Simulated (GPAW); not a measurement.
# Screening of a field by Bi2Te2Se quintuple layer monolayer, part 2 of 2

How does Bi2Te2Se quintuple layer monolayer screen a perpendicular field?

GPAW 26.7.0; GPAW, PAW setups; layer in a repeated cell with vacuum, relaxation of atoms and in-plane cell (the session's first sound run).

So far. Step 5 (Field on): The dipole is now -0.0865 e Å, against -4.0e-5 in the run without a field.

## 8. In a field

Level of this step: GPAW, PAW setups; slab in vacuum (GPAW).

Input file run.py:

```python
import json
import numpy as np
from ase import Atoms
from gpaw import GPAW, PW
from gpaw.external import ConstantElectricField

slab = Atoms(
    ['Te', 'Bi', 'Se', 'Bi', 'Te'],
    positions=[
        [-0.00000, 2.50264, 7.00000],
        [2.16735, 1.25133, 8.76712],
        [-0.00000, 0.00000, 10.63861],
        [-0.00000, 2.50264, 12.51010],
        [2.16735, 1.25133, 14.27722]],
    cell=[[4.33471, 0.0, 0.0], [-2.16735, 3.75397, 0.0], [0.0, 0.0, 21.2772]],
    pbc=[True, True, False])

slab.calc = GPAW(mode=PW(400), xc='PBE', kpts={'size': (9, 9, 1), 'gamma': True},
                 occupations={'name': 'fermi-dirac', 'width': 0.05}, nbands='160%',
                 convergence={'density': 1e-05}, maxiter=200,
                 poissonsolver={'dipolelayer': 'xy'},
                 external=ConstantElectricField(0.1, [0, 0, 1]),
                 symmetry={'tolerance': 1e-3}, txt='slab.txt')
result = {}
energy = slab.get_potential_energy()
fermi = slab.calc.get_fermi_level()
v = slab.calc.get_electrostatic_potential().mean((0, 1)) - fermi
n = slab.calc.get_pseudo_density().mean((0, 1))
L = slab.cell[2, 2]
z = np.arange(len(v)) * L / len(v)
low, high = slab.positions[:, 2].min(), slab.positions[:, 2].max()
below, above = np.interp([low - 4.8, high + 4.8], z, v)
slopes = [np.interp(x, z, np.gradient(v, z)) for x in (low - 4.8, high + 4.8)]
eps = np.array([[slab.calc.get_eigenvalues(k, s) for k in range(len(slab.calc.get_ibz_k_points()))]
                for s in range(slab.calc.get_number_of_spins())]) - fermi
top, bottom = eps[eps < 0].max(), eps[eps > 0].min()
dipole = slab.get_dipole_moment()[2]
print(f'energy {energy:.4f} eV, Fermi level {fermi:.4f} eV, dipole {dipole:.5f} e A')
print(f'potential 4.8 A off the faces, from the Fermi level: lower {below:.4f} eV, upper {above:.4f} eV')
print(f'slope of the potential there: lower {slopes[0]:.5f}, upper {slopes[1]:.5f} eV/A')
print(f'nearest levels on the mesh: {top:.4f} and {bottom:.4f} eV')
print('magnetic moment', round(slab.get_magnetic_moment(), 3))
result.update(energy=energy, fermi=fermi, dipole=dipole, below=below, above=above, slopes=slopes, edges=[top, bottom],
              z=z.tolist(), v=v.tolist(), n=n.tolist(), positions=slab.positions.tolist(),
              forces=slab.get_forces(apply_constraint=False).tolist(), moments=slab.get_magnetic_moments().tolist())
json.dump(result, open('result.json', 'w'))
```

The run is started by

```
$ OMP_NUM_THREADS=1 OPENBLAS_NUM_THREADS=1 python run.py
```

Output:

```text
energy -20.6175 eV, Fermi level 0.0019 eV, dipole 0.08654 e A
potential 4.8 A off the faces, from the Fermi level: lower 5.4638 eV, upper 4.5015 eV
slope of the potential there: lower -0.00019, upper 0.00010 eV/A
nearest levels on the mesh: -0.5213 and 0.3684 eV
magnetic moment 0.0
```

The job ended after 2.1 min (1 thread of Intel Xeon at 2.60GHz (Ice Lake), shared host; peak memory 0.46 GiB).

The electrostatic potential energy of an electron (without an applied field's), less the Fermi level, planar mean by z:

```csv
z (Å),"electrostatic potential energy of an electron (without an applied field's), less the Fermi level, planar mean (eV)"
0.0,4.98
0.5,5.46
1.0,5.46
1.5,5.46
2.0,5.46
2.5,5.46
3.0,5.46
3.5,5.46
4.0,5.45
4.5,5.42
5.0,5.29
5.5,4.76
6.0,2.73
6.5,-3.95
7.0,-12.0
7.5,-5.75
8.0,-3.36
8.5,-10.6
9.0,-10.9
9.5,-2.42
10.0,-1.35
10.5,-9.10
11.0,-5.21
11.5,-0.815
12.0,-6.04
12.5,-13.3
13.0,-7.16
13.5,-3.58
14.0,-10.1
14.5,-10.4
15.0,-0.946
15.5,3.06
16.0,4.15
16.5,4.42
17.0,4.48
17.5,4.50
18.0,4.50
18.5,4.50
19.0,4.50
19.5,4.50
20.0,4.50
20.5,4.50
21.0,4.63
```

The dipole is now 0.0865 e Å, against -4.0e-5 in the run without a field.

## 9. In a field

Changes to run.py since step 8:

```diff
@@ -21,3 +21,3 @@
                  poissonsolver={'dipolelayer': 'xy'},
-                 external=ConstantElectricField(0.1, [0, 0, 1]),
+                 external=ConstantElectricField(0.2, [0, 0, 1]),
                  symmetry={'tolerance': 1e-3}, txt='slab.txt')
```

Output:

```text
energy -20.6305 eV, Fermi level 0.0009 eV, dipole 0.17309 e A
potential 4.8 A off the faces, from the Fermi level: lower 5.9474 eV, upper 4.0226 eV
slope of the potential there: lower -0.00025, upper 0.00007 eV/A
nearest levels on the mesh: -0.5212 and 0.3681 eV
magnetic moment 0.0
```

It took 2.1 min on 1 thread; peak memory 0.46 GiB.

The electrostatic potential energy of an electron (without an applied field's), less the Fermi level, planar mean oscillates, so the rows of the table below give means over windows of 1 Å about each position, cut where the curve ends. Its maxima inside the range that stand out by 2 % of the span (Å: eV): 1.6: 5.95, 7.9: -2.59, 9.8: -0.539, 11.5: -0.867, 13.4: -3.66. Its minima: 7.0: -11.7, 8.7: -12.8, 10.6: -10.2, 12.6: -13.5, 14.3: -13.1.

The electrostatic potential energy of an electron (without an applied field's), less the Fermi level, planar mean by z; means over each step:

```
z (Å)  electrostatic potential energy of an electron (without an applied field's), less the Fermi level, planar mean (eV)
    0                                                                                                                5.59
    1                                                                                                                5.95
    2                                                                                                                5.95
    3                                                                                                                5.95
    4                                                                                                                5.93
    5                                                                                                                5.70
    6                                                                                                                2.38
    7                                                                                                               -8.76
    8                                                                                                               -4.84
    9                                                                                                               -9.13
   10                                                                                                               -2.96
   11                                                                                                               -5.43
   12                                                                                                               -6.69
   13                                                                                                               -7.98
   14                                                                                                               -9.36
   15                                                                                                               -2.43
   16                                                                                                                3.55
   17                                                                                                                4.00
   18                                                                                                                4.02
   19                                                                                                                4.02
   20                                                                                                                4.02
   21                                                                                                                4.16
```

The dipole is now 0.173 e Å, against -4.0e-5 in the run without a field.

## 10. Field on

Changes to run.py since step 9:

```diff
@@ -21,3 +21,3 @@
                  poissonsolver={'dipolelayer': 'xy'},
-                 external=ConstantElectricField(0.2, [0, 0, 1]),
+                 external=ConstantElectricField(0.3, [0, 0, 1]),
                  symmetry={'tolerance': 1e-3}, txt='slab.txt')
```

Output:

```text
energy -20.6521 eV, Fermi level -0.0010 eV, dipole 0.25969 e A
potential 4.8 A off the faces, from the Fermi level: lower 6.4329 eV, upper 3.5452 eV
slope of the potential there: lower -0.00033, upper 0.00005 eV/A
nearest levels on the mesh: -0.5211 and 0.3677 eV
magnetic moment 0.0
```

Elapsed: 2.1 min, on 1 thread; peak memory 0.46 GiB.

The electrostatic potential energy of an electron (without an applied field's), less the Fermi level, planar mean by z:

```
z (Å)  electrostatic potential energy of an electron (without an applied field's), less the Fermi level, planar mean (eV)
  0.0                                                                                                                4.99
  0.5                                                                                                                6.43
  1.0                                                                                                                6.43
  1.5                                                                                                                6.43
  2.0                                                                                                                6.43
  2.5                                                                                                                6.43
  3.0                                                                                                                6.43
  3.5                                                                                                                6.43
  4.0                                                                                                                6.42
  4.5                                                                                                                6.38
  5.0                                                                                                                6.24
  5.5                                                                                                                5.69
  6.0                                                                                                                3.60
  6.5                                                                                                               -3.15
  7.0                                                                                                               -11.3
  7.5                                                                                                               -5.14
  8.0                                                                                                               -2.85
  8.5                                                                                                               -10.2
  9.0                                                                                                               -10.6
  9.5                                                                                                               -2.20
 10.0                                                                                                               -1.23
 10.5                                                                                                               -9.07
 11.0                                                                                                               -5.28
 11.5                                                                                                              -0.982
 12.0                                                                                                               -6.30
 12.5                                                                                                               -13.6
 13.0                                                                                                               -7.62
 13.5                                                                                                               -4.14
 14.0                                                                                                               -10.8
 14.5                                                                                                               -11.1
 15.0                                                                                                               -1.78
 15.5                                                                                                                2.17
 16.0                                                                                                                3.22
 16.5                                                                                                                3.47
 17.0                                                                                                                3.53
 17.5                                                                                                                3.54
 18.0                                                                                                                3.54
 18.5                                                                                                                3.55
 19.0                                                                                                                3.55
 19.5                                                                                                                3.55
 20.0                                                                                                                3.55
 20.5                                                                                                                3.55
 21.0                                                                                                                3.92
```

The dipole is now 0.260 e Å, against -4.0e-5 in the run without a field.

## 11. The series

The members are put on one axis.

This step: induced dipole against applied field (GPAW 26.7.0).

Table of dipole along the normal by field:

```
field (V/Å)  dipole along the normal (e·Å)
     -0.200                         -0.173
     -0.100                        -0.0865
     -0.050                        -0.0433
      0.000                        -4.0e-5
      0.050                         0.0433
      0.100                         0.0865
      0.200                          0.173
      0.300                          0.260
```

## 12. A changed run

One more run, with changed settings.

This step: GPAW, PAW setups; slab in vacuum (GPAW 26.7.0).

Changes to run.py since step 10:

```diff
@@ -4,3 +4,2 @@
 from gpaw import GPAW, PW
-from gpaw.external import ConstantElectricField
 
@@ -17,7 +16,6 @@
 
-slab.calc = GPAW(mode=PW(400), xc='PBE', kpts={'size': (9, 9, 1), 'gamma': True},
+slab.calc = GPAW(mode=PW(400), xc='pbe96', kpts={'size': (9, 9, 1), 'gamma': True},
                  occupations={'name': 'fermi-dirac', 'width': 0.05}, nbands='160%',
-                 convergence={'density': 1e-05}, maxiter=200,
+                 convergence={'density': 1e-05}, maxiter=75,
                  poissonsolver={'dipolelayer': 'xy'},
-                 external=ConstantElectricField(0.3, [0, 0, 1]),
                  symmetry={'tolerance': 1e-3}, txt='slab.txt')
```

Output:

```text
NameError: Unknown functional: pbe96.
```

The job ended after 0.93 s (1 thread; peak memory 0.1 GiB).

The program refused the input before any cycle.

The program's message: “NameError: Unknown functional: pbe96.”

The change that led to it: xc = "pbe96".

## 13. Summary of results

```
work function, both faces (Fermi level placed in the gap by the smearing)        : 4.98 eV
ionisation energy from the upper face (highest filled level on the mesh)         : 5.50 eV
electron affinity from the upper face (lowest empty Kohn-Sham level on the mesh) : 4.61 eV
dipole along the normal                                                          : -4.0e-5 e Å, near the numerical noise
induced dipole per field                                                         : 0.866 e Å per V/Å
out-of-plane polarisability per area, α/(ε0 A)                                   : 9.62 Å
```

What this shows: The field induces 0.866 e Å per V/Å, a polarisable thickness α/(ε0 A) of 9.62 Å beside 7.28 Å between the outermost nuclei. A perfect conductor would give the distance between its two image planes; a dielectric of thickness t gives t(1 - 1/ε). The levels nearest the Fermi level on the mesh lie 0.890 eV apart, so the slab is gapped there: the smearing puts the Fermi level inside the gap, and from either face the ionisation energy is the work function plus 0.52 eV. Both are Kohn-Sham levels on the mesh, and semilocal gaps are too small, so the affinity tends to come out too large and the ionisation energy too small. The induced dipole is linear in the field over this range. With elements this heavy, spin-orbit coupling can move band edges by tenths of an eV. The layer's cell and atoms come from the relaxation; spin-orbit coupling and temperature are left out.

[Logs are printed without paths, hosts, clocks, repeated set-up lines and the standing remarks that a program may print on its own settings, such as how far it seeks lower states.]

[Hosts, paths, dates, database ids (printed as entryN), source tags and the programs' standing remarks are cut or masked in the printed files.]
